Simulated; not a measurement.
# The F-CC-F chair bilayer (AA) between two gates, part 2 of 2

How do the bands of the F-CC-F chair bilayer (AA) follow a displacement field between two gates?

Plane-wave DFT, PBE-D3(BJ), built-in PAW (the session's first sound run).

So far, gap on the k-mesh (eV): step 2 (relaxation) 3.09; step 5 (gated layer, displacement field 1.81 V/nm) 2.74; step 6 (gated layer, displacement field 2.71 V/nm) 2.52; step 7 (gated layer, displacement field 3.62 V/nm) 2.30; step 8 (gated layer, displacement field -1.81 V/nm) 2.74.

## Step 10: A changed input

This step: plane-wave DFT, PBE-D3(BJ), built-in PAW, but for the change named below.

A run with a changed input: it repeats the earlier run at 0.905 V/nm with scf.mixing.algorithm to broyden, scf.mixing.beta to 0.9, scf.mixing.ndim to 16 and hamiltonian.xc from pbe to rpbe.

Input file input.yaml:

```yaml
crystal:
  lattice:
    - [2.5978510607, 0.0, 0.0]
    - [-1.2989255304, 2.2498050139, 0.0]
    - [0.0, 0.0, 48.1736008508]
  atoms:
    - { symbol: F, position: [0.6666666667, 0.3333333333, 0.4047860167] }
    - { symbol: C, position: [0.6666666667, 0.3333333333, 0.4332547376] }
    - { symbol: C, position: [0.3333333333, 0.6666666667, 0.4434710898] }
    - { symbol: F, position: [0.3333333333, 0.6666666667, 0.4719334672] }
    - { symbol: F, position: [0.6666666667, 0.3333333333, 0.5280665328] }
    - { symbol: C, position: [0.6666666667, 0.3333333333, 0.5565289102] }
    - { symbol: C, position: [0.3333333333, 0.6666666667, 0.5667452624] }
    - { symbol: F, position: [0.3333333333, 0.6666666667, 0.5952139833] }
  periodic: [true, true, false]
  symmetry: { detect: true }
kpoints:
  mp_grid: { grid: [36, 36, 1] }
  band_path:
    path: [[0, 0, 0], [0.5, 0, 0], [0.33333333, 0.33333333, 0], [0, 0, 0]]
    npoints: 16
hamiltonian:
  xc: rpbe
  dispersion: d3bj
scf:
  occupations: { method: fermi_dirac, width: 0.02585 }
  convergence: { dr2_threshold: 1.0e-10 }
  mixing: { algorithm: broyden, beta: 0.9, ndim: 16 }
output:
  forces: true
  eigenvalues: true
  write_potential: true
  write_density: true
  volumetric_format: npy
external_charges:
  - { charge: 0, barrier: 10, axis: 3, height: 32.174, sigma: 0.25 }
  - { charge: -0.002922, axis: 3, height: 33.674, sigma: 0.5 }
  - { charge: 0, barrier: 10, axis: 3, height: 16.0, sigma: 0.25 }
  - { charge: 0.002922, axis: 3, height: 14.5, sigma: 0.5 }
```

Run with:

```bash
> dft run input.yaml --threads 4 --pin off --max-ram 8192MiB --backend cpu --events-out ev --progress --plain --runs-dir out
```

The job ended after 33 s (4 threads of Intel Xeon Platinum 8488C (Sapphire Rapids), shared host; peak memory 1.1 GiB; 2.2 min of CPU time).

This step gave:

```
gap on the k-mesh                                                                   : 3.021 eV
gap along the path                                                                  : 3.021 eV
smallest direct gap along the path                                                  : 3.021 eV
gap, the smaller of path and mesh                                                   : 3.021 eV
potential beyond the upper barrier and gate, less the barrier, from the Fermi level : 6.465 eV
```

The electronic bands at the labelled points (eV, zero at the Fermi level of the run, which the smearing sets inside the gap):

| point | band 19 | band 20 | band 21 | band 22 | band 23 | band 24 | band 25 | band 26 |
| --- | --- | --- | --- | --- | --- | --- | --- | --- |
| Γ | -1.75 | -1.75 | -1.53 | -1.53 | 1.50 | 1.84 | 5.68 | 5.68 |
| halfway | -4.22 | -3.99 | -2.66 | -2.43 | 3.14 | 3.41 | 6.09 | 6.37 |
| M | -5.33 | -5.10 | -3.19 | -2.96 | 3.76 | 3.99 | 7.04 | 7.22 |
| halfway | -5.41 | -5.23 | -3.95 | -3.72 | 5.71 | 5.94 | 7.46 | 7.73 |
| K | -5.21 | -5.16 | -4.75 | -4.51 | 7.24 | 7.27 | 7.48 | 7.50 |
| halfway | -4.26 | -4.03 | -3.28 | -3.05 | 3.97 | 4.25 | 7.13 | 7.37 |
| Γ | -1.75 | -1.75 | -1.53 | -1.53 | 1.50 | 1.84 | 5.68 | 5.68 |

Force by atom:

| atom | x (eV/Å) | y (eV/Å) | z (eV/Å) | size |
| --- | --- | --- | --- | --- |
| F1 | 0.000 | 0.000 | -0.189 | 0.189 |
| C2 | 0.000 | 0.000 | 0.120 | 0.120 |
| C3 | 0.000 | 0.000 | -0.059 | 0.059 |
| F4 | 0.000 | 0.000 | 0.107 | 0.107 |
| F5 | 0.000 | 0.000 | -0.166 | 0.166 |
| C6 | 0.000 | 0.000 | 0.118 | 0.118 |
| C7 | 0.000 | 0.000 | -0.061 | 0.061 |
| F8 | 0.000 | 0.000 | 0.130 | 0.130 |

| quantity | this run | earlier run | difference |
| --- | --- | --- | --- |
| gap along the path (eV) | 3.021 | 2.939 | 0.082 |
| smallest direct gap along the path (eV) | 3.021 | 2.939 | 0.082 |
| gap on the k-mesh (eV) | 3.021 | 2.939 | 0.082 |
| potential beyond the upper barrier and gate, less the barrier, from the Fermi level (eV) | 6.465 | 6.653 | -0.19 |

What moves beyond 0.01 in its unit (for the dipole 0.5 % and 5e-5 e·Å): potential beyond the upper barrier and gate, less the barrier, from the Fermi level (-0.189 eV), gap along the path (+0.0825 eV), smallest direct gap along the path (+0.0825 eV) and gap on the k-mesh (+0.0825 eV).

## Step 11: A changed input: scf.mixing.preconditioner = "resta"

This step: plane-wave DFT, PBE-D3(BJ), built-in PAW.

Another changed input: it repeats the earlier run at 0.905 V/nm with scf.mixing.preconditioner to resta.

input.yaml, as its differences from that of step 10:

```diff
@@ -22,3 +22,3 @@
 hamiltonian:
-  xc: rpbe
+  xc: pbe
   dispersion: d3bj
@@ -27,3 +27,3 @@
   convergence: { dr2_threshold: 1.0e-10 }
-  mixing: { algorithm: broyden, beta: 0.9, ndim: 16 }
+  mixing: { preconditioner: resta }
 output:
```

Elapsed: 30 s, on 4 threads; peak memory 1.1 GiB.

This step gave:

```yaml
gap_on_the_k_mesh: 2.939 eV
gap_along_the_path: 2.939 eV
smallest_direct_gap_along_the_path: 2.939 eV
gap_the_smaller_of_path_and_mesh: 2.939 eV
potential_beyond_the_upper_barrier_and_gate_less_the_barrier_from_the_fermi_level: 6.653 eV
```

Electronic bands along the path, in eV, zero at the Fermi level of the run, which the smearing sets inside the gap:

| point | band 19 | band 20 | band 21 | band 22 | band 23 | band 24 | band 25 | band 26 |
| --- | --- | --- | --- | --- | --- | --- | --- | --- |
| Γ | -1.71 | -1.71 | -1.48 | -1.48 | 1.45 | 1.81 | 5.69 | 5.69 |
| halfway | -4.18 | -3.95 | -2.61 | -2.39 | 3.11 | 3.38 | 6.11 | 6.40 |
| M | -5.29 | -5.06 | -3.14 | -2.91 | 3.74 | 3.97 | 7.07 | 7.21 |
| halfway | -5.39 | -5.19 | -3.90 | -3.67 | 5.68 | 5.91 | 7.43 | 7.71 |
| K | -5.17 | -5.12 | -4.72 | -4.48 | 7.23 | 7.25 | 7.46 | 7.49 |
| halfway | -4.21 | -3.98 | -3.23 | -3.00 | 3.94 | 4.22 | 7.13 | 7.37 |
| Γ | -1.71 | -1.71 | -1.48 | -1.48 | 1.45 | 1.81 | 5.69 | 5.69 |

| quantity | this run | earlier run | difference |
| --- | --- | --- | --- |
| gap along the path (eV) | 2.939 | 2.939 | 0 |
| smallest direct gap along the path (eV) | 2.939 | 2.939 | 0 |
| gap on the k-mesh (eV) | 2.939 | 2.939 | 0 |
| potential beyond the upper barrier and gate, less the barrier, from the Fermi level (eV) | 6.653 | 6.653 | 0 |

Nothing in the table moves by 0.01 in its unit.

## Step 12: Summary of results

```yaml
gap_with_uncharged_gates: 3.09 eV
electrostatic_distance_between_the_gates: 12.3 Å
geometric_distance_between_the_gates: 19.2 Å
gap_at_3p62_v_nm: 2.30 eV
```

The gap goes from 3.09 to 2.30 eV at 3.6 V/nm. The layers screen the field: the voltage is that of a vacuum gap 6.9 Å narrower than the real distance. The gates are charged sheets behind model barriers, not atoms. Gaps are the smaller of those on the path and on the mesh; band edges between these points would make them smaller still.

[Logs are printed without paths, hosts, clocks, repeated set-up lines and the standing remarks that a program may print on its own settings, such as how far it seeks lower states.]

[Hosts, paths, dates, database ids (printed as entryN), source tags and the programs' standing remarks are cut or masked in the printed files.]

[Maps of the electrostatic potential energy from the program leave out the sawtooth potential of an applied field or a dipole correction, so their vacuum need not be flat; planar profiles and work functions include it.]
